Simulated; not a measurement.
# Quasiparticle gap of MoSSe/MoSSe (multilayer of trigonal-prismatic sheets), part 2 of 2

How far does one-shot GW move the PBE gap of MoSSe/MoSSe (multilayer of trigonal-prismatic sheets)?

PBE, then G0W0 on it, plane waves, PAW. Known limits of the many-body steps: finite bands, screening cutoff and k mesh; no spin-orbit coupling in G0W0; screening cutoff under 40 eV in some runs.

So far. Step 2 (Bands along the symmetry lines): Over mesh and path the gap is 0.871 eV, from k = Γ to k = (0.167, 0.167, 0.000). The least direct gap found is 1.050 eV, at k = (0.333, 0.333, 0.000). On the 9×9×1 mesh alone the same run gives 0.878 eV, so that mesh misses an edge of PBE: 0.878 − 0.871 = +0.007 eV. The program's warnings for this run: xc potential rough in thin density.

## (3) G0W0 on the 9×9×1 mesh

G0W0 replaces the xc potential by a self-energy built once from the orbitals of the start. Levels are corrected in the window of bands that the input names, at points of the mesh.

This step: G0W0 on PBE, plane waves, PAW; PAW set soft_1.

input.yaml reads:

```yaml
crystal:
  lattice:
    - [3.2141755391, 0.0, 0.0]
    - [-1.6070877696, 2.7835576691, 0.0]
    - [0.0, 0.0, 42.1]
  atoms:
    - { symbol: Mo, position: [0.3333333333, 0.6666666667, 0.4283085955] }
    - { symbol: S, position: [0.6666666667, 0.3333333333, 0.4647257967] }
    - { symbol: Se, position: [0.6666666667, 0.3333333333, 0.387709423] }
    - { symbol: Mo, position: [0.6666666667, 0.3333333333, 0.5758480791] }
    - { symbol: S, position: [0.3333333333, 0.6666666667, 0.612290577] }
    - { symbol: Se, position: [0.3333333333, 0.6666666667, 0.5352626434] }
  periodic: [true, true, false]
kpoints:
  mp_grid: { grid: [9, 9, 1] }
hamiltonian:
  xc: pbe
  pseudopotentials: { kind: paw, paw: { folder: soft_1 } }
scf:
  occupations: { method: fixed }
  convergence: { dr2_threshold: 1.0e-10 }
gw:
  n_empty_bands: 500
  ecut_chi: 70.0
  qp_bands: [v2, c2]
  qp_kpoints: band_edges
  screening: { model: contour_deformation }
```

The run is started by

```bash
dft run input.yaml --threads 2 --pin off --max-ram 73728MiB --backend cuda --events-out ev --progress --plain --runs-dir out --devices 1 --max-vram 13GiB
```

Numbers of over 12 decimals in the logs are rounded to 6 here.

The log of the run:

```text
GPUs: using 1 of 1 available (devices: 1).
[...]
GPU FFT provider: cuFFT
GPU libraries: cuBLAS 13.8.2, cuFFT 12.4.0, cuSOLVER 12.3.4
Crystal: 6 atoms, lattice volume = 376.662 Å³
Basis set: ecut = 420 eV, 7473 PW (Γ)
Bands: 44, of which v1, the nominal top of the filled ones, is band 36 counted from 1 (35 counted from 0)
Symmetry: 6 space group operations
[...]
k-points: 12 of 81 (time reversal used)
[...]
GPU buffer pool allocated for 165888 grid points (all kernels)
[...]
SCF iter   1: F=—  HF=-22661.416795 eV  |F-HF|=—  |Δ(HF+E_count)|=         —  Δρ=4.30e-2  dr2=1.09e1  ethr=3.10e-3  ⟨swp⟩=7.1  Hψ=2567  notcnv=0  defer=61
[...]
SCF iter  18: F=-22658.992567 eV  HF=-22658.992567 eV  |F-HF|=2.04e-10  |Δ(HF+E_count)|=  8.73e-11  Δρ=4.58e-8  dr2=1.01e-11  ethr=1.00e-12  ⟨swp⟩=2.4  Hψ=1412  notcnv=0
SCF 1 converged in 18 iterations: F = -22658.992567 eV  dr2 = 1.01e-11
[...]
NSCF: frozen V_eff on 12 k-points
the band table was solved once the SCF had ended and its energy, with any forces and stress, was formed, with the checks that follow a solve (3033 applications of the Hamiltonian). They found nothing against the state; the energy, forces and stress were not computed again (output.eigenvalues in the input reference)
[...]
G₀W₀ screening: q 1/12
[... further progress lines ...]
[...]
SCF converged after 18 iterations
Free energy (F): -22658.992567 eV
[...]
Internal energy: -22658.992567 eV  (E = F + TS)
E sigma→0 (E₀):  -22658.992567 eV
Fermi energy:    -5.138857 eV
[...]
--- Band table (eV; the first three rows and the last of 12) ---
  k-point 0: bands = [... 32 lower, -6.4422, -6.4422, -5.7636, -5.1389, -3.0794, -3.0794, -2.7202, -2.7202, ... 4 higher]
  k-point 1: bands = [... 32 lower, -6.6693, -6.4800, -5.7596, -5.3573, -3.3961, -3.1961, -3.0531, -2.7163, ... 4 higher]
  k-point 2: bands = [... 32 lower, -6.7752, -6.7067, -6.3549, -5.8543, -3.9840, -3.4712, -3.3851, -2.8816, ... 4 higher]
  k-point 11: bands = [... 32 lower, -7.9258, -7.4354, -5.9520, -5.3112, -4.2612, -3.6187, -3.2705, -2.5695, ... 4 higher]
--- G₀W₀: contour deformation, 7 samples at zero and on the imaginary axis and 2 off it, 81 q-points, 500 empty bands' worth ---
  eigenvalues of the whole cell's RPA ε∞ on this k-mesh (on a slab, of 1 + 4πα/V) = 1.2517, 5.4648, 5.4648; static W/v taken at q = 0 is 0.354178
  gw.qp_kpoints: band_edges: 12 of 12 stored k-points solved, in 1 pass; an edge of the gap read off the rows below is read off those points alone
    ik  band        ε_KS         Σx   Σc(E_QP)       V_xc       Z   E_QP_lin       E_QP  E_QP is
     0    35     -5.7636   -18.4166     1.2529   -17.1227  0.7257    -5.8047    -5.8047  root
     0    36     -5.1389   -19.2011     0.7863   -18.4955  0.7279    -5.0582    -5.0581  root
     0    37     -3.0794   -13.8775    -3.9673   -18.4973  0.7240    -2.4131    -2.4269  root
     0    38     -3.0794   -13.8775    -3.9673   -18.4973  0.7240    -2.4131    -2.4269  root
     1    35     -5.7596   -18.5880     1.4033   -17.1138  0.7310    -5.8305    -5.8304  root
     1    36     -5.3573   -19.1549     0.9371   -18.2881  0.7245    -5.2872    -5.2870  root
     1    37     -3.3961   -13.5532    -3.7949   -17.9540  0.7313    -2.7790    -2.7902  root
     1    38     -3.1961   -13.9836    -3.9927   -18.6091  0.7224    -2.5501    -2.5633  root
     2    35     -6.3549   -18.6836     1.5617   -17.0447  0.7276    -6.4322    -6.4320  root
     2    36     -5.8543   -19.0495     1.3222   -17.7542  0.7167    -5.8274    -5.8274  root
     2    37     -3.9840   -13.5508    -3.6788   -17.8170  0.7324    -3.3877    -3.3967  root
     2    38     -3.4712   -14.4394    -3.7867   -18.8436  0.7195    -2.8414    -2.8537  root
     3    35     -6.3354   -19.2484     1.8030   -17.3569  0.7277    -6.4240    -6.4239  root
     3    36     -6.2310   -18.6840     1.4340   -17.2412  0.7141    -6.2399    -6.2399  root
     3    37     -3.8672   -14.1703    -3.9590   -18.7661  0.7233    -3.2186    -3.2305  root
     3    38     -3.7523   -15.3782    -3.9565   -20.0350  0.7175    -3.0374    -3.0521  root
     4    35     -6.0237   -18.5999     1.8037   -16.6335  0.7360    -6.1870    -6.1864  root
     4    36     -6.0182   -18.0325     1.3603   -16.5824  0.7258    -6.1081    -6.1078  root
     4    37     -3.7637   -16.4599    -4.2687   -21.5209  0.7104    -2.9512    -2.9715  root
     4    38     -3.4580   -15.1150    -4.4174   -20.2313  0.7069    -2.7405    -2.7591  root
     5    35     -6.0483   -18.7098     1.5230   -17.0941  0.7340    -6.1411    -6.1410  root
     5    36     -5.6567   -19.0950     1.3000   -17.8174  0.7194    -5.6343    -5.6342  root
     5    37     -3.9333   -13.5138    -3.6202   -17.7187  0.7342    -3.3398    -3.3487  root
     5    38     -3.5213   -13.9873    -3.9230   -18.5729  0.7346    -2.8472    -2.8588  root
     6    35     -6.5216   -18.9476     1.7538   -17.0976  0.7252    -6.6179    -6.6177  root
     6    36     -5.9537   -19.3648     1.4412   -17.9457  0.7177    -5.9316    -5.9316  root
     6    37     -4.2029   -13.7172    -3.5754   -17.8754  0.7335    -3.6120    -3.6202  root
     6    38     -3.6015   -14.6367    -4.0648   -19.3812  0.7208    -2.9072    -2.9217  root
     7    35     -6.4556   -19.0376     1.2796   -17.7643  0.7249    -6.4493    -6.4493  root
     7    36     -5.8229   -19.0063     1.2622   -17.7538  0.7243    -5.8132    -5.8132  root
     7    37     -3.9290   -14.6555    -3.8575   -19.1631  0.7236    -3.2671    -3.2789  root
     7    38     -3.4775   -15.9096    -4.4654   -21.1317  0.7054    -2.6992    -2.7209  root
     8    35     -6.2609   -18.5760     1.1130   -17.4471  0.7302    -6.2767    -6.2767  root
     8    36     -5.6096   -18.5932     1.0967   -17.4869  0.7295    -5.6192    -5.6192  root
     8    37     -3.7765   -16.2575    -4.1529   -21.1694  0.7108    -2.9988    -3.0176  root
     8    38     -3.2594   -15.5804    -4.5365   -20.8405  0.7028    -2.5147    -2.5358  root
     9    35     -6.4853   -19.3622     1.2617   -18.1497  0.7204    -6.4361    -6.4361  root
     9    36     -5.8631   -19.3409     1.1903   -18.2171  0.7194    -5.7967    -5.7966  root
     9    37     -4.0974   -13.9363    -3.6147   -18.1362  0.7311    -3.5036    -3.5122  root
     9    38     -3.4824   -14.0326    -3.9399   -18.6182  0.7303    -2.8252    -2.8367  root
    10    35     -6.1912   -18.9652     0.8021   -18.2497  0.7247    -6.1048    -6.1045  root
    10    36     -5.5491   -18.9560     0.7832   -18.2640  0.7247    -5.4581    -5.4579  root
    10    37     -3.9794   -15.8141    -3.8327   -20.3505  0.7174    -3.2615    -3.2756  root
    10    38     -3.3624   -15.5172    -3.8896   -20.1056  0.7186    -2.6500    -2.6636  root
    11    35     -5.9520   -18.9921     0.5040   -18.6194  0.7259    -5.8210    -5.8208  root
    11    36     -5.3112   -18.9682     0.4823   -18.6213  0.7261    -5.1762    -5.1759  root
    11    37     -4.2612   -16.1114    -3.6406   -20.4647  0.7210    -3.5357    -3.5485  root
    11    38     -3.6187   -16.1063    -3.6524   -20.4768  0.7204    -2.8878    -2.9006  root
```

Wall time 2.5 min (1 × NVIDIA H100 80GB HBM3 (shared by 6 runs) with 2 threads of AMD EPYC 7R13 (Zen 3), shared host); peak memory 2.6 GiB; 4.1 min of CPU time.

Numbers from this step:

| Property | Result |
| --- | --- |
| bands summed | 536 |
| plane waves in the screening matrix | 489 |
| q-points in the mesh | 81 |
| G0W0 gap over the corrected points | 1.438 eV |
| k of the valence top | 0, 0, 0 |
| k of the conduction bottom | 0.1111, 0.2222, 0 |
| starting gap on the mesh | 0.8777 eV |
| Z at the valence top | 0.7279 |
| Z at the conduction bottom | 0.7335 |
| least direct G0W0 gap over the corrected points | 1.627 eV |

Over all 12 irreducible mesh points the G0W0 gap is 1.438 eV, from k = Γ to k = (0.111, 0.222, 0.000). The PBE gap of this run on the mesh is 0.878 eV. Other states bound it: the two that bound the G0W0 gap lie 0.936 eV apart in PBE, so state for state the correction is 1.438 − 0.936 = +0.502 eV, while gap against gap it is 1.438 − 0.878 = +0.560 eV. The program's warnings for this run: metallic iterate.

Labels follow the order of the start: v1 is the top filled band, c1 the lowest empty one; levels that stay degenerate share a row, the window can cut a multiplet, doubted levels are not marked in this list, bands outside the window were not corrected, and the list may be a part of the corrected levels. The levels before and after the correction (eV, zero at the valence-band top of each column):

```
           conduction bottom  valence top
Kohn-Sham               0.88         0.00
     G0W0               1.44         0.00
```

```
                        level  occupation  energy (eV)
Kohn-Sham                Γ v2           2       -0.625
Kohn-Sham                Γ v1           2        0.000
Kohn-Sham             Γ c1-c2           0        2.059
Kohn-Sham  (0.111 0.222 0) v2           2       -1.383
Kohn-Sham  (0.111 0.222 0) v1           2       -0.815
Kohn-Sham  (0.111 0.222 0) c1           0        0.936
Kohn-Sham  (0.111 0.222 0) c2           0        1.537
     G0W0                Γ v2           2       -0.747
     G0W0                Γ v1           2        0.000
     G0W0             Γ c1-c2           0        2.631
     G0W0  (0.111 0.222 0) v2           2       -1.560
     G0W0  (0.111 0.222 0) v1           2       -0.873
     G0W0  (0.111 0.222 0) c1           0        1.438
     G0W0  (0.111 0.222 0) c2           0        2.136
```

The parts of the quasiparticle energy for the two states that bound the G0W0 gap, in eV on the run's own scale (QP = start + Σx + Σc − Vxc, with Σc at the quasiparticle energy):

```
             edge                      k  band   start       Σx      Σc      Vxc      Z      QP
      valence top                      Γ    36  −5.139  −19.201   0.786  −18.495  0.728  −5.058
conduction bottom  (0.111, 0.222, 0.000)    37  −4.203  −13.717  −3.575  −17.875  0.734  −3.620
```

## (4) Spin-orbit coupling

This run has two-component orbitals with spin-orbit coupling.

This step: DFT, PBE with spin-orbit coupling, plane waves, PAW; PAW set soft_1.

Edit input.yaml of step 3 so:

```diff
@@ -15,13 +15,19 @@
   mp_grid: { grid: [9, 9, 1] }
+  band_path:
+    path:
+      - [0.0, 0.0, 0.0]
+      - [0.5, 0.0, 0.0]
+      - [0.3333333333, 0.3333333333, 0.0]
+      - [0.1666666667, 0.1666666667, 0.0]
+    npoints: 1
 hamiltonian:
   xc: pbe
-  pseudopotentials: { kind: paw, paw: { folder: soft_1 } }
+  pseudopotentials: { kind: paw_fr, paw: { folder: soft_1 } }
 scf:
-  occupations: { method: fixed }
-  convergence: { dr2_threshold: 1.0e-10 }
-gw:
-  n_empty_bands: 500
-  ecut_chi: 70.0
-  qp_bands: [v2, c2]
-  qp_kpoints: band_edges
-  screening: { model: contour_deformation }
+  occupations: { method: fermi_dirac, width: 0.02 }
+  n_extra_bands: 12
+magnetization:
+  noncollinear: true
+  spin_orbit: true
+output:
+  eigenvalues: true
```

The log of the run:

```text
[...]
GPUs: using 1 of 1 available (devices: 1).
[...]
non-collinear run that drives no moment, with spin-orbit: no starting moment large enough to seed its density (crystal.atoms[].spin), no starting occupations that ask for one, no magnetisation constraint and no magnetic field, so the semilocal B_xc is pinned to zero
[...]
GPU FFT provider: cuFFT
GPU libraries: cuBLAS 13.8.2, cuFFT 12.4.0, cuSOLVER 12.3.4
Crystal: 6 atoms, lattice volume = 376.662 Å³
Basis set: ecut = 420 eV, 7473 PW (Γ)
Bands: 84, of which v1, the nominal top of the filled ones, is band 72 counted from 1 (71 counted from 0)
Symmetry: 6 space group operations + 6 with time reversal
[...]
k-points: 12 of 81 (time reversal used)
Projection manifold: j_resolved (fully-relativistic pseudo-atomic orbitals)
[...]
GPU buffer pool allocated for 165888 grid points (all kernels)
[...]
SCF iter   1: F=—  HF=-22664.103671 eV  |F-HF|=—  |Δ(HF+E_count)|=         —  Δρ=4.30e-2  dr2=1.09e1  dr2_m=0.00e0 (ungated)  ethr=3.10e-3  |M|=0.00e0 ∫|m|=0.00e0 μB  |m|>n=0.0e0 m-floor=0.0e0 τ_xc=0.0e0  β_m=0.30  ⟨swp⟩=12.3  Hψ=6632  notcnv=0
[...]
spin=Noncollinear: Resta preconditioning applied to the charge; magnetization (m_x, m_y, m_z) channels mix plain (no charge-response kernel on spin).
SCF iter   2: F=—  HF=-22662.061761 eV  |F-HF|=—  |Δ(HF+E_count)|=    2.04e0  Δρ=1.63e-2  dr2=1.52e0  dr2_m=0.00e0 (ungated)  ethr=3.10e-3  |M|=0.00e0 ∫|m|=0.00e0 μB  |m|>n=0.0e0 m-floor=0.0e0 τ_xc=0.0e0  β_m=0.32  ⟨swp⟩=4.0  Hψ=2191  notcnv=0  defer=74
[...]
SCF iter  12: F=-22661.668615 eV  HF=-22661.668615 eV  |F-HF|=3.58e-8  |Δ(HF+E_count)|=   4.65e-7  Δρ=4.28e-6  dr2=7.79e-8  dr2_m=0.00e0 (ungated)  ethr=1.39e-10  |M|=0.00e0 ∫|m|=0.00e0 μB  |m|>n=0.0e0 m-floor=0.0e0 τ_xc=0.0e0  ⟨swp⟩=16.5  Hψ=6532  notcnv=0
SCF 1 converged in 12 iterations: F = -22661.668615 eV  dr2 = 7.79e-8
[...]
SCF converged after 12 iterations
Magnetization: |M| = 0.0000 μB,  M = (+0.0000, +0.0000, +0.0000) μB
Absolute magnetization: 0.0000 μB (∫|m|)
  site 0: m = (+0.0000, +0.0000, +0.0000) μB, |m| = 0.0000 μB  (R = 0.99 Å)
  site 1: m = (+0.0000, +0.0000, +0.0000) μB, |m| = 0.0000 μB  (R = 0.99 Å)
  site 2: m = (+0.0000, +0.0000, +0.0000) μB, |m| = 0.0000 μB  (R = 1.04 Å)
  site 3: m = (+0.0000, +0.0000, +0.0000) μB, |m| = 0.0000 μB  (R = 0.99 Å)
  site 4: m = (+0.0000, +0.0000, +0.0000) μB, |m| = 0.0000 μB  (R = 0.99 Å)
  site 5: m = (+0.0000, +0.0000, +0.0000) μB, |m| = 0.0000 μB  (R = 1.04 Å)
Free energy (F): -22661.668615 eV
[...]
Internal energy: -22661.668615 eV  (E = F + TS)
E sigma→0 (E₀):  -22661.668615 eV
Fermi energy:    -4.705611 eV
[...]
--- Band table (eV; the first three rows and the last of 12) ---
  k-point 0: bands = [... 68 lower, -5.7600, -5.7600, -5.1290, -5.1290, -3.1290, -3.1290, -3.0435, -3.0435, ... 8 higher]
  k-point 1: bands = [... 68 lower, -5.7587, -5.7577, -5.3496, -5.3467, -3.4175, -3.4047, -3.2024, -3.1884, ... 8 higher]
  k-point 2: bands = [... 68 lower, -6.3505, -6.3388, -5.8576, -5.8406, -3.9973, -3.9664, -3.4796, -3.4724, ... 8 higher]
  k-point 11: bands = [... 68 lower, -6.0313, -5.8669, -5.3882, -5.2256, -4.2684, -4.2553, -3.6246, -3.6136, ... 8 higher]
```

Run time: 11 s. Hardware: 1 × NVIDIA H100 80GB HBM3 (shared by 6 runs) with 2 threads; peak memory 1.1 GiB; 12 s of CPU time.

Numbers from this step:

* gap: 0.8548 eV
* valence top at: Γ
* conduction bottom at: k = (0.167, 0.167, 0.000)
* least direct gap: 0.9572 eV
* cell height: 42.1 Å
* thickness between outer atoms: 9.455 Å
* ionisation potential (top face): 5.832 eV
* electron affinity (top face): 4.977 eV

Over mesh and listed points the gap is 0.855 eV, from k = Γ to k = (0.167, 0.167, 0.000). The least direct gap found is 0.957 eV, at k = (0.333, 0.333, 0.000). On the 9×9×1 mesh alone the same run gives 0.861 eV, so that mesh misses an edge of PBE+SOC: 0.861 − 0.855 = +0.006 eV. PBE+SOC against PBE: 0.855 − 0.871 = −0.016 eV, with the same mesh, set of files (read in its fully relativistic form for the spin-orbit run) and cutoff, and both edges at the same k points. The spin-orbit run sees mesh and listed points alone, so its gap is an upper bound: the coupling can move an edge off these points, the more so as this crystal has no centre of inversion, and the change over the zone, its sign included where it is small, is not known.

## (5) The runs together

Each gap is the least one over the points named; times are wall times on shared hosts, not benchmarks. A G0W0 time includes the run's own self-consistent start. Runs with listed points see these and the mesh alone, so an edge that moves elsewhere is missed. Rows marked * are further runs, not shown as steps, whose inputs differ from the G0W0 step on the same start in the columns given; solver thresholds can differ too.

```
    level   mesh       files, cutoff  bands summed, screening                          points  gap (eV)  valence top      conduction bottom  least direct gap (eV)     time
      PBE  9×9×1  soft_1 PAW, 420 eV                        -                   mesh and path     0.871            Γ  (0.167, 0.167, 0.000)                  1.050     11 s
  PBE+SOC  9×9×1  soft_1 PAW, 420 eV                        -          mesh and listed points     0.855            Γ  (0.167, 0.167, 0.000)                  0.957     11 s
G0W0@PBE*  9×9×1  soft_1 PAW, 420 eV               236, 38 eV  all 12 irreducible mesh points     1.398            Γ  (0.111, 0.222, 0.000)                  1.648     47 s
 G0W0@PBE  9×9×1  soft_1 PAW, 420 eV               536, 70 eV  all 12 irreducible mesh points     1.438            Γ  (0.111, 0.222, 0.000)                  1.627  2.5 min
```

## (6) What came out

| Item | Value |
| --- | --- |
| PBE gap over mesh and path | 0.871 eV, from k = Γ to k = (0.167, 0.167, 0.000) |
| G0W0@PBE gap over all 12 irreducible mesh points | 1.438 eV, from k = Γ to k = (0.111, 0.222, 0.000) |
| PBE+SOC gap over mesh and listed points | 0.855 eV |
| GW settings | 9×9×1 mesh, 500 empty bands, screening to 70 eV, PAW set soft_1 files |
| known limits | finite bands, screening cutoff and k mesh; no spin-orbit coupling in G0W0; screening cutoff under 40 eV in some runs |

**Reading.** Over all 12 irreducible mesh points the G0W0 gap is 1.438 eV, from k = Γ to k = (0.111, 0.222, 0.000). The PBE gap of this run on the mesh is 0.878 eV. Other states bound it: the two that bound the G0W0 gap lie 0.936 eV apart in PBE, so state for state the correction is 1.438 − 0.936 = +0.502 eV, while gap against gap it is 1.438 − 0.878 = +0.560 eV. The valence state moves by −5.058 − (−5.139) = +0.081 eV and the conduction state by −3.620 − (−4.203) = +0.583 eV, on the run's own scale; with 236 bands the edge states move by +0.430 and +0.892 eV, so the split between the edges depends on the bands and cutoff. Over mesh and path, PBE puts the conduction bottom at k = (0.167, 0.167, 0.000), where no G0W0 correction was computed. The G0W0 gap over the whole zone is therefore not known from this run; at its settings it can only be equal to or under the 1.438 eV found, and no correction is carried over from another point. For the start itself the gap is 0.871 eV over mesh and path and 0.878 eV on the mesh of the G0W0 run. From 236 bands and 38 eV to 536 bands and 70 eV the gap moves by 1.438 − 1.398 = +0.040 eV; bands and screening cutoff rise together, so their parts are not told apart. Two runs can't test a law of convergence, so the limit is not known. PBE+SOC against PBE: 0.855 − 0.871 = −0.016 eV, with the same mesh, set of files (read in its fully relativistic form for the spin-orbit run) and cutoff, and both edges at the same k points. The spin-orbit run sees mesh and listed points alone, so its gap is an upper bound: the coupling can move an edge off these points, the more so as this crystal has no centre of inversion, and the change over the zone, its sign included where it is small, is not known. What spin-orbit coupling does to the G0W0 levels was not computed, so no sum with the G0W0 gap is formed. For the G0W0 step: the program's warnings for this run: metallic iterate. For the further run with 236 bands on the 9×9×1 mesh, the program warns: metallic iterate. The G0W0 runs are scalar-relativistic. No pair of G0W0 runs that differ in the mesh alone is shown (9×9×1 is a supercell whose nearest images lie 29 Å apart), so the error from the mesh is not known here. G0W0 is shown with one set of atomic data (soft_1 PAW), so the error from the files is not known here. A screening cutoff under 40 eV is crude: G0W0@PBE with 236 bands at 38 eV.

[Paths, hosts, dates, memory and timing lines, banners, echoed tables and standing remarks are left out of the program output.]

[Logs are printed without paths, hosts, clocks, repeated set-up lines and the standing remarks that a program may print on its own settings, such as how far it seeks lower states.]

[Runs of the session that timed out or met a known fault of the program may be left out.]

[Cells called generated may have been cut or substituted from an entry of the Crystallography Open Database or the Materials Project.]

[Hosts, paths, dates, database ids (printed as entryN), source tags and the programs' standing remarks are cut or masked in the printed files.]
